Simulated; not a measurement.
# CdO monolayer under biaxial strain in the plane of the sheet

Aim: how do the optical modes of CdO monolayer shift and split under this strain?

Main program and level: unnamed code; DFT LDA, scalar-relativistic, plane waves, PAW; PAW set soft_1.

## Step 1: Set-up

The cell holds 2 atoms: 1 Cd and 1 O. Its edges and angles: a = 3.660 Å, b = 3.660 Å, c = 23.800 Å, α = 90.0°, β = 90.0°, γ = 120.0°. Vacuum lies along c. The height across the vacuum is the one that the program set for its solve, not the one typed.

## Step 2: Bringing the structure to rest

Harmonic phonons are second derivatives at a point where the forces vanish, and they are wanted at zero stress, so atoms and cell are relaxed first. The program lengthens the typed cell of 20.0 Å along the normal to 23.8 Å, as its cut-off of the electrostatics needs, and moves no atom.

input.yaml

```yaml
crystal:
  lattice:
    - [3.66, 0.0, 0.0]
    - [-1.83, 3.16965, 0.0]
    - [0.0, 0.0, 20.0]
  atoms:
    - { symbol: Cd, position: [0.333333, 0.666667, 0.5] }
    - { symbol: O, position: [0.666667, 0.333333, 0.5] }
  periodic: [true, true, false]
kpoints:
  mp_grid: { grid: [9, 9, 1] }
hamiltonian:
  xc: lda
  pseudopotentials: { kind: paw, paw: { folder: soft_1 }, xc_functional: pbe }
scf:
  occupations: { method: gaussian, width: 0.02 }
output:
  forces: true
  stress: true
  eigenvalues: true
  write_density: true
  write_potential: true
  elf: true
  volumetric_format: npy
relax:
  adjacent_minimum: "off"
  f_tol: 0.005
  max_steps: 80
  cell: { stress_2d_tol: 0.02 }
```

Started as:

```console
$ dft run input.yaml --threads 4 --pin off --max-ram 16384MiB --backend cpu --events-out ev --progress --plain --runs-dir out
```

Numbers of over 12 decimals in the logs are rounded to 6 here.

Log:

```text
Warning: crystal.periodic: the lattice vector that does not repeat stood 0.000° off the slab's normal, 20.000 Å along it as the deck builds it. The run solves the slab on a vector along the normal, 23.800 Å long, with every atom where it was (on the deck's vector they left 20.00 Å outside them, and the widest stretch free of ions among them is 0.00 Å). A fractional position that the run reports is one of the run's ce [...]
Warning: the atoms were moved onto the symmetric positions of the space group found under crystal.symmetry.tolerance 1.0e-5 (fractional; no operation is sought that the atoms, as they stand in a round, miss by more than twice it, and no atom is moved by as much as it), and the run uses the moved positions. Before a round's move an operation carried an atom to 3.66e-6 Å from where it should land, the largest such dist [...]
crystal.periodic: the lattice vector that does not repeat stood 0.000° off the slab's normal, 20.000 Å along it as the deck builds it. The run solves the slab on a vector along the normal, 23.800 Å long, with every atom where it was (on the deck's vector they left 20.00 Å outside them, and the widest stretch free of ions among them is 0.00 Å). A fractional position that the run reports is one of the run's cell, which [...]
Engine: dft, aarch64-unknown-linux-gnu
Pseudopotentials: kind: paw
Pseudopotential: Cd, paw, valence charge 20, recommended cutoff 420 eV (normal), soft_1/Cd.paw
Pseudopotential: O, paw, valence charge 6, recommended cutoff 420 eV (normal), soft_1/O.paw
Functional definition: SPW92
  exchange = slater_x
  correlation = pw_c
Crystal: 2 atoms, lattice volume = 276.102 Å³
Basis set: ecut = 420 eV, 5347 PW (Γ)
Bands: 17, of which v1, the nominal top of the filled ones, is band 13 counted from 1 (12 counted from 0)
Symmetry: 12 space group operations
Space group: P-6m2 (ITA 187), of the structure as read, at distance tolerance 6.5e-5 Å
k-points: 12 of 81 (time reversal used)
Non-local potential: Cd, projectors of the file, l = 0: 3, l = 1: 2, l = 2: 2, l = 3: 1
Non-local potential: O, projectors of the file, l = 0: 2, l = 1: 2, l = 2: 1
PAW form: soft (Blöchl's): semilocal exchange-correlation on the pseudo side does not see the compensation charge
PAW frozen core: Cd, regenerated for the run's functional, and the local potential with it (the file was generated under x = pbe(κ = 0.804, μ = 0.219515), c = pbe(β = 0.066725))
PAW frozen core: O, regenerated for the run's functional, and the local potential with it (the file was generated under x = pbe(κ = 0.804, μ = 0.219515), c = pbe(β = 0.066725))
PAW one-centre angular grid: Cd, 590 points (default); XC on 64 Gauss nodes
PAW one-centre angular grid: O, 110 points (default); XC on 64 Gauss nodes
Initial density: superposition of atomic densities (neutral atoms: chi_scale 0, normalization atom)
Initial wavefunctions: pseudopotential atomic-orbital guess
Functional: x = slater, c = lda
SCF iter   1: F=—  HF=-8674.068551 eV  |F-HF|=—  |Δ(HF+E_count)|=         —  Δρ=4.94e-2  dr2=8.59e0  ethr=3.10e-3  ⟨swp⟩=8.9  Hψ=1369  notcnv=0
preconditioner: auto → none  [insulator: Δε(μ)=2.604 eV  Ē_g=12.769 eV  σ=0.020 eV  W_gap=1.00  n_scr=12 (ndim 8)  ℏωp=9.5 eV  f_vac=0.816  D(μ)=0.00/eV (n_scr^D=0)  ε∞_Penn≈1.6]
SCF iter   2: F=—  HF=-8673.736849 eV  |F-HF|=—  |Δ(HF+E_count)|=   3.32e-1  Δρ=6.45e-2  dr2=9.68e0  ethr=3.10e-3  ⟨swp⟩=4.3  Hψ=592  notcnv=0  defer=1
preconditioner: auto → LDOS  [metal: Δε(μ)=0.001 eV  Ē_g=11.524 eV  σ=0.020 eV  W_gap=0.02  n_scr=12 (ndim 8)  ℏωp=9.5 eV  f_vac=0.831  D(μ)=1.39/eV (n_scr^D=6)  β→1.0]
SCF iter   3: F=—  HF=-8671.837689 eV  |F-HF|=—  |Δ(HF+E_count)|=    1.90e0  Δρ=5.71e-3  dr2=9.43e-2  ethr=3.10e-3  ⟨swp⟩=3.8  Hψ=557  notcnv=0
SCF iter   4: F=—  HF=-8671.831521 eV  |F-HF|=—  |Δ(HF+E_count)|=   6.17e-3  Δρ=5.01e-3  dr2=1.24e-1  ethr=3.63e-4  ⟨swp⟩=3.2  Hψ=513  notcnv=0
SCF iter   5: F=—  HF=-8671.808099 eV  |F-HF|=—  |Δ(HF+E_count)|=   2.34e-2  Δρ=2.60e-3  dr2=3.22e-2  ethr=3.63e-4  ⟨swp⟩=2.8  Hψ=276  notcnv=0
SCF iter   6: F=—  HF=-8671.802290 eV  |F-HF|=—  |Δ(HF+E_count)|=   5.81e-3  Δρ=5.21e-4  dr2=1.54e-3  ethr=1.24e-4  ⟨swp⟩=3.3  Hψ=331  notcnv=0
SCF iter   7: F=—  HF=-8671.802080 eV  |F-HF|=—  |Δ(HF+E_count)|=   2.10e-4  Δρ=1.19e-4  dr2=4.13e-5  ethr=5.93e-6  ⟨swp⟩=2.4  Hψ=446  notcnv=0
SCF iter   8: F=—  HF=-8671.802096 eV  |F-HF|=—  |Δ(HF+E_count)|=   1.60e-5  Δρ=5.83e-5  dr2=5.37e-6  ethr=1.59e-7  ⟨swp⟩=3.4  Hψ=448  notcnv=0
SCF iter   9: F=—  HF=-8671.802094 eV  |F-HF|=—  |Δ(HF+E_count)|=   1.27e-6  Δρ=2.78e-5  dr2=2.96e-6  ethr=2.07e-8  ⟨swp⟩=2.5  Hψ=340  notcnv=0
SCF iter  10: F=—  HF=-8671.802094 eV  |F-HF|=—  |Δ(HF+E_count)|=   5.17e-7  Δρ=5.35e-6  dr2=1.08e-7  ethr=3.85e-10  ⟨swp⟩=13.5  Hψ=1989  notcnv=0
SCF iter  11: F=-8671.802094 eV  HF=-8671.802094 eV  |F-HF|=1.66e-9  |Δ(HF+E_count)|=   2.00e-8  Δρ=8.14e-7  dr2=1.91e-9  ethr=3.85e-10  ⟨swp⟩=11.3  Hψ=1419  notcnv=0
SCF 1 converged in 11 iterations: F = -8671.802094 eV  dr2 = 1.91e-9
  greatest PAW one-centre occupation: 1.001 electrons in one spin orbital (limit 2), on the Cd atom at site 0 (counted from 0), in its partial waves of l = 0
relax step   1: F+E_penalty+E_count = -8671.80209378 eV  Δ(F+E_penalty+E_count) = +0.000e0 eV  max|allowed force component| = 1.434e-16 eV/Å  Δτ_max = 0.0000 Å  P = -2.828 N/m  Ω = 276.102 Å³  fix = [c, alpha, beta]  reactions: c -0.000 N/m  (11 SCF iters, dr2 threshold 1.00e-7 eV, accepted)
Crystal: 2 atoms, lattice volume = 267.348 Å³
Basis set: ecut = 420 eV, 5143 PW (Γ)
Initial density: handed on by an earlier stage of this run
Initial wavefunctions: those handed on with the density
iter 1 solved again at ethr=6.16e-5 eV; its pass at ethr=3.10e-3 eV (dr2=1.60e-2 eV) is discarded
SCF iter   1: F=—  HF=-8671.852176 eV  |F-HF|=—  |Δ(HF+E_count)|=         —  Δρ=2.44e-3  dr2=1.58e-2  ethr=6.16e-5  ⟨swp⟩=2.1  Hψ=1388  notcnv=0
preconditioner: auto → none  [insulator: Δε(μ)=0.796 eV  Ē_g=12.035 eV  σ=0.020 eV  W_gap=1.00  n_scr=14 (ndim 8)  ℏωp=9.6 eV  f_vac=0.831  D(μ)=0.00/eV (n_scr^D=0)  ε∞_Penn≈1.6]
SCF iter   2: F=—  HF=-8671.852804 eV  |F-HF|=—  |Δ(HF+E_count)|=   6.28e-4  Δρ=2.82e-3  dr2=1.87e-2  ethr=6.09e-5  ⟨swp⟩=2.9  Hψ=383  notcnv=0
SCF iter   3: F=—  HF=-8671.848890 eV  |F-HF|=—  |Δ(HF+E_count)|=   3.91e-3  Δρ=2.87e-4  dr2=1.04e-4  ethr=6.09e-5  ⟨swp⟩=2.8  Hψ=388  notcnv=0
SCF iter   4: F=—  HF=-8671.848876 eV  |F-HF|=—  |Δ(HF+E_count)|=   1.38e-5  Δρ=8.09e-5  dr2=1.28e-5  ethr=4.01e-7  ⟨swp⟩=3.2  Hψ=429  notcnv=0
[...]
Basis set: ecut = 420 eV, 5089 PW (Γ)
iter 1 solved again at ethr=1.75e-5 eV; its pass at ethr=3.10e-3 eV (dr2=4.54e-3 eV) is discarded
SCF iter   1: F=—  HF=-8671.856291 eV  |F-HF|=—  |Δ(HF+E_count)|=         —  Δρ=1.35e-3  dr2=4.78e-3  ethr=1.75e-5  ⟨swp⟩=2.0  Hψ=1376  notcnv=0
preconditioner: auto → none  [insulator: Δε(μ)=0.738 eV  Ē_g=12.076 eV  σ=0.020 eV  W_gap=1.00  n_scr=14 (ndim 8)  ℏωp=9.7 eV  f_vac=0.832  D(μ)=0.00/eV (n_scr^D=0)  ε∞_Penn≈1.6]
SCF iter   2: F=—  HF=-8671.856419 eV  |F-HF|=—  |Δ(HF+E_count)|=   1.28e-4  Δρ=1.52e-3  dr2=5.33e-3  ethr=1.75e-5  ⟨swp⟩=2.5  Hψ=371  notcnv=0
SCF iter   3: F=—  HF=-8671.855281 eV  |F-HF|=—  |Δ(HF+E_count)|=   1.14e-3  Δρ=1.34e-4  dr2=2.24e-5  ethr=1.75e-5  ⟨swp⟩=2.4  Hψ=335  notcnv=0
SCF iter   4: F=—  HF=-8671.855271 eV  |F-HF|=—  |Δ(HF+E_count)|=   9.85e-6  Δρ=5.48e-5  dr2=5.31e-6  ethr=8.63e-8  ⟨swp⟩=3.6  Hψ=437  notcnv=0
SCF iter   5: F=—  HF=-8671.855270 eV  |F-HF|=—  |Δ(HF+E_count)|=   1.30e-6  Δρ=1.27e-5  dr2=2.30e-7  ethr=2.04e-8  ⟨swp⟩=2.6  Hψ=325  notcnv=0
SCF iter   6: F=-8671.855270 eV  HF=-8671.855270 eV  |F-HF|=6.11e-9  |Δ(HF+E_count)|=   5.49e-8  Δρ=2.03e-6  dr2=8.08e-9  ethr=7.69e-10  ⟨swp⟩=14.3  Hψ=1744  notcnv=0
SCF 3 converged in 6 iterations: F = -8671.855270 eV  dr2 = 8.08e-9
relax step   3: F+E_penalty+E_count = -8671.85527007 eV  Δ(F+E_penalty+E_count) = -6.398e-3 eV  max|allowed force component| = 1.743e-16 eV/Å  Δτ_max = 0.0000 Å  P = +0.140 N/m  Ω = 262.771 Å³  energy of the carried Pulay correction = +3.255e-3 eV  fix = [c, alpha, beta]  reactions: c +0.000 N/m  (6 SCF iters, dr2 threshold 2.00e-7 eV, accepted)
[...]
relax step   4: F+E_penalty+E_count = -8671.85523814 eV  Δ(F+E_penalty+E_count) = +3.193e-5 eV  max|allowed force component| = 1.708e-16 eV/Å  Δτ_max = 0.0000 Å  P = +0.004 N/m  Ω = 263.290 Å³  energy of the carried Pulay correction = +3.125e-3 eV  fix = [c, alpha, beta]  reactions: c +0.000 N/m  (5 SCF iters, dr2 threshold 4.87e-8 eV, accepted)
[...]
relax step   5: F+E_penalty+E_count = -8671.85292166 eV  Δ(F+E_penalty+E_count) = +2.316e-3 eV  max|allowed force component| = 1.709e-16 eV/Å  Δτ_max = 0.0000 Å  P = -0.040 N/m  Ω = 263.290 Å³  fix = [c, alpha, beta]  reactions: c -0.000 N/m  stress off target by 3.99e-2 N/m on what of the cell is left free  SCF on the basis re-selected at this cell (its energy is not comparable with the rows above)  (7 SCF iters)
[...]
relax step   6: F+E_penalty+E_count = -8671.85296529 eV  Δ(F+E_penalty+E_count) = -4.362e-5 eV  max|allowed force component| = 1.706e-16 eV/Å  Δτ_max = 0.0000 Å  P = -0.001 N/m  Ω = 263.142 Å³  energy of the carried Pulay correction = +3.559e-5 eV  fix = [c, alpha, beta]  reactions: c -0.000 N/m  (5 SCF iters, dr2 threshold 3.98e-9 eV, accepted)
iter 1 solved again at ethr=1.26e-6 eV; its pass at ethr=3.10e-3 eV (dr2=3.27e-4 eV) is discarded
SCF iter   1: F=—  HF=-8671.852921 eV  |F-HF|=—  |Δ(HF+E_count)|=         —  Δρ=1.01e-6  dr2=8.21e-10  ethr=1.26e-6  ⟨swp⟩=4.7  Hψ=2131  notcnv=0
eigensolver tolerance schedule: the retry pair's looser diagonalisation over-reported the residual by 397921.33 of it (diagonalisation noise at an unbounded share of the residual, at the tolerance the schedule requests for it); recorded, not acted on — ethr = c·dr2/N_el stays at c = 1.0e-1
preconditioner: auto → none  [insulator: Δε(μ)=0.693 eV  Ē_g=12.040 eV  σ=0.020 eV  W_gap=1.00  n_scr=14 (ndim 8)  ℏωp=9.7 eV  f_vac=0.833  D(μ)=0.00/eV (n_scr^D=0)  ε∞_Penn≈1.7]
SCF iter   2: F=—  HF=-8671.852952 eV  |F-HF|=—  |Δ(HF+E_count)|=   3.03e-5  Δρ=5.14e-7  dr2=2.65e-10  ethr=3.16e-12  ⟨swp⟩=6.0  Hψ=785  notcnv=0
SCF iter   3: F=—  HF=-8671.852952 eV  |F-HF|=—  |Δ(HF+E_count)|=  4.73e-11  Δρ=2.90e-7  dr2=5.54e-11  ethr=1.02e-12  ⟨swp⟩=2.2  Hψ=336  notcnv=0
SCF iter   4: F=—  HF=-8671.852952 eV  |F-HF|=—  |Δ(HF+E_count)|=  1.09e-11  Δρ=1.52e-7  dr2=4.26e-11  ethr=1.00e-12  ⟨swp⟩=2.2  Hψ=253  notcnv=0
SCF iter   5: F=—  HF=-8671.852952 eV  |F-HF|=—  |Δ(HF+E_count)|=  7.28e-12  Δρ=6.93e-8  dr2=5.79e-12  ethr=1.00e-12  ⟨swp⟩=1.8  Hψ=232  notcnv=0
SCF iter   6: F=-8671.852952 eV  HF=-8671.852952 eV  |F-HF|=7.28e-12  |Δ(HF+E_count)|=  1.09e-11  Δρ=1.11e-8  dr2=1.32e-13  ethr=1.00e-12  ⟨swp⟩=9.4  Hψ=1197  notcnv=0
SCF 7 converged in 6 iterations: F = -8671.852952 eV  dr2 = 1.32e-13
relax step   7: F+E_penalty+E_count = -8671.85295156 eV  Δ(F+E_penalty+E_count) = +1.373e-5 eV  max|allowed force component| = 1.706e-16 eV/Å  Δτ_max = 0.0000 Å  P = -0.002 N/m  Ω = 263.142 Å³  fix = [c, alpha, beta]  reactions: c -0.000 N/m  stress off target by 1.80e-3 N/m on what of the cell is left free  SCF on the basis re-selected at this cell (its energy is not comparable with the rows above)  (6 SCF iters)
basis re-selected at this cell: Δ(F+E_penalty+E_count) = +1.373e-5 eV, ΔP = -0.000 N/m vs the last step (what re-selecting the basis moved, of the pressure what is left beyond the Pulay correction that the steps carried, after the strain that the cell walked since its last selection, with what the two solves' SCF thresholds leave and, on support functions, any second-order correction that the steps lacked; it is no m [...]
WARN: The output density's exchange-correlation potential varies sharply where the density is thin. Do not read a vacuum level from v_tot or v_xc, or from such a field of the output density. On a cell that repeats whose density bears no net charge and no dipole along the vacuum's axis use v_es (v_loc + v_h of the components); under efield.dipole_correction with no amplitude use v_es + v_field, which holds any externa [...]
SCF converged after 6 iterations
Free energy (F): -8671.852952 eV
Harris-Foulkes:  -8671.852952 eV  (|F-HF|=7.28e-12)
Internal energy: -8671.852952 eV  (E = F + TS)
E sigma→0 (E₀):  -8671.852952 eV
Fermi energy:    -4.878329 eV
--- Per-component energies (eV) ---
  E_band       = -818.810982
  E_kinetic    = 607.075975
  E_local      = -33544.342393  (includes V_loc(G=0)·N_el)
  E_nonlocal   = 183.127370
  E_hartree    = 16411.440209
  E_xc         = -224.530095
  E_vxc        = -284.630018  (∫ρ·V_xc dr)
  E_paw        = -4115.006563  (= ΣΔE_a)
  E_vpaw       = -602.923471  (= ΣTr[D̂ρ^β])
  E_aug_tail   = 0.001159  (compensation charges beyond the density's cutoff)
  E_ewald      = 12009.517895
  E_core_change = 0.863491  (= ΣΔE_core)
  E_smearing   = -0.000000  (= −TS)
  E_closure    = 0.000000  (closes the sum)
  Σ components = -8671.852952   (vs F -8671.852952, Δ=0.00e0)
--- Forces (eV/Å), atoms counted from 1 ---
  atom   1  Cd     0.00000000    -0.00000000     0.00000000
  atom   2  O      0.00000000     0.00000000    -0.00000000
  max |Σ_I F_I| component: 3.26e-16 eV/Å
--- 2D stress c σ (N/m, compression-positive) ---
       -0.001802      -0.000000       0.000000
        0.000000      -0.001802      -0.000000
        0.000000      -0.000000      -0.000000
  P = ½ c Tr σ = -0.0018 N/m
--- Band table (eV; the first three rows and the last of 12) ---
  k-point 0: bands = [... 9 lower, -11.6501, -7.4456, -5.2250, -5.2250, -4.5321, -1.1387 (-1.1389°), -0.0479, 0.3839]
  k-point 1: bands = [... 9 lower, -11.6241, -7.2903, -5.9472, -5.4357, -3.8444, -1.0356 (-1.0357°), 0.1557, 0.5630]
  k-point 2: bands = [... 9 lower, -11.5628, -7.0369, -6.9023, -5.9702, -2.8152, -0.7376 (-0.7376°), 0.7587, 1.1043]
  k-point 11: bands = [... 9 lower, -10.9442, -8.8396, -8.5825, -5.9819, 0.7974, 0.8377, 2.2874, 3.2332]
  ° read free of the cell's end (the report's vacuum.weakly_bound_levels)
--- Relaxed structure (5 steps of the walk, 5 accepted, 2 SCFs on fresh bases) ---
  F+E_penalty+E_count = -8671.85295156 eV   max|allowed force component| = 1.706e-16 eV/Å   (the final SCF, on the basis selected at the relaxed cell)
  cell:  # Å, volume = 263.1421 Å³
    - [3.573069, 0.0, 0]
    - [-1.786534, 3.094368, 0]
    - [0, 0, 23.8]
  atoms:
    - { symbol: Cd, position: [0.333333, 0.666667, 0.420168] }
    - { symbol: O, position: [0.666667, 0.333333, 0.420168] }
```

Run time: 12 s. Hardware: 4 threads of Arm Neoverse V1, shared host; peak memory 0.49 GiB.

Relaxation path:

```tsv
step	energy less that of the first step (eV)	largest force component (eV/Å)	volume (Å³)
1	0.0000	0.0000	276.10
2	-0.0468	0.0000	267.35
3	-0.0532	0.0000	262.77
4	-0.0531	0.0000	263.29
5*	-0.0508	0.0000	263.29
6	-0.0509	0.0000	263.14
7*	-0.0509	0.0000	263.14
```

Relaxation steps marked * repeat the geometry before them on a plane-wave basis chosen anew for their cell, so energy and pressure can jump there.

The run keeps the 12 symmetry operations that it works with, so distortions that break them were not tested.

```tsv
cell as run	before	after	change
a (Å)	3.660	3.573	-2.4 %
b (Å)	3.660	3.573	-2.4 %
```

Final coordinates:

```cif
data_structure
_symmetry_space_group_name_H-M 'P 1'
_symmetry_Int_Tables_number 1
_cell_length_a 3.5731
_cell_length_b 3.5731
_cell_length_c 23.8000
_cell_angle_alpha 90.000
_cell_angle_beta 90.000
_cell_angle_gamma 120.000
_cell_volume 263.14
loop_
_atom_site_label
_atom_site_type_symbol
_atom_site_fract_x
_atom_site_fract_y
_atom_site_fract_z
_atom_site_occupancy
Cd1 Cd 0.33333 0.66667 0.42017 1
O2 O 0.66667 0.33333 0.42017 1
```

Numbers from this step:

- gap on the k-mesh: 0.6929 eV
- area per atom: 5.528 Å²

Valence density in the ab plane at fractional z = 0.420, with atoms of Cd and O within 0.2 Å of it. It is the smooth field of the valence electrons, not physical close to the nuclei.

Ten even steps from '_' (0 e/Å³) to '@' (23 e/Å³), each cell a mean:
```
____________________________
________....::..____________
______..--++++::..__________
____..--##@@##::____________
____::**@@@@++..____________
____::**##**--______________
____::----::________________
____....__________..::..____
________________..--::..____
______________..::--::..____
______________........______
____________________________
____________________________
____________________________
```
Columns run along a (3.6 Å), rows up along b (3.6 Å). Atoms in or near the plane, at fractional coordinates: Cd at (0.33, 0.67), O at (0.67, 0.33).

Electrostatic potential energy in the ab plane at fractional z = 0.420, with atoms of Cd and O within 0.2 Å of it. With pseudopotentials it is smooth inside the atoms' cores, unlike the true potential.

Ten even steps from '_' (-44 eV) to '@' (-1 eV), each cell a mean:
```
@@@@@@%%**++====++##%%@@@@@@
@@@@%%**==------==**%%@@@@@@
@@%%**==::::::--==**%%@@@@@@
@@**==::..__..--==##@@@@@@@@
%%++--..____..--++%%@@@@@@@@
##==--......--==##%%%%%%%%@@
**==--::::--==**##++----++%%
##++==--==++####--____..==%%
%%**++++**%%%%==______..++%%
@@%%%%%%@@@@%%::______::##@@
@@@@@@@@@@@@##..____::##@@@@
@@@@@@@@@@@@%%==--==##@@@@@@
@@@@@@@@@@@@%%####%%@@@@@@@@
@@@@@@@@@@%%######%%@@@@@@@@
```
Columns run along a (3.6 Å; values clipped at the 3rd and 97th percentile), rows up along b (3.6 Å). Atoms in or near the plane, at fractional coordinates: Cd at (0.33, 0.67), O at (0.67, 0.33).

ELF in the ab plane at fractional z = 0.420, with atoms of Cd and O within 0.2 Å of it. It is the smooth field of the valence electrons, not physical close to the nuclei.

Ten even steps from '0' (0.02) to '9' (0.94), each cell a mean:
```
00011222211000
00123343321000
01235664321000
12358984311221
12479973213543
12478742246764
12455421578874
12333215876784
12221148744774
11111377545873
01112578777752
00013578887521
00012355553210
00011112111100
```
Columns run along a (3.6 Å), rows up along b (3.6 Å). Atoms in or near the plane, at fractional coordinates: Cd at (0.33, 0.67), O at (0.67, 0.33).

(Part 1 of 3 ends here.)

[Logs are printed without paths, hosts, clocks, repeated set-up lines and the standing remarks that a program may print on its own settings, such as how far it seeks lower states.]

[Hosts, paths, dates, database ids (printed as entryN), source tags and the programs' standing remarks are cut or masked in the printed files.]
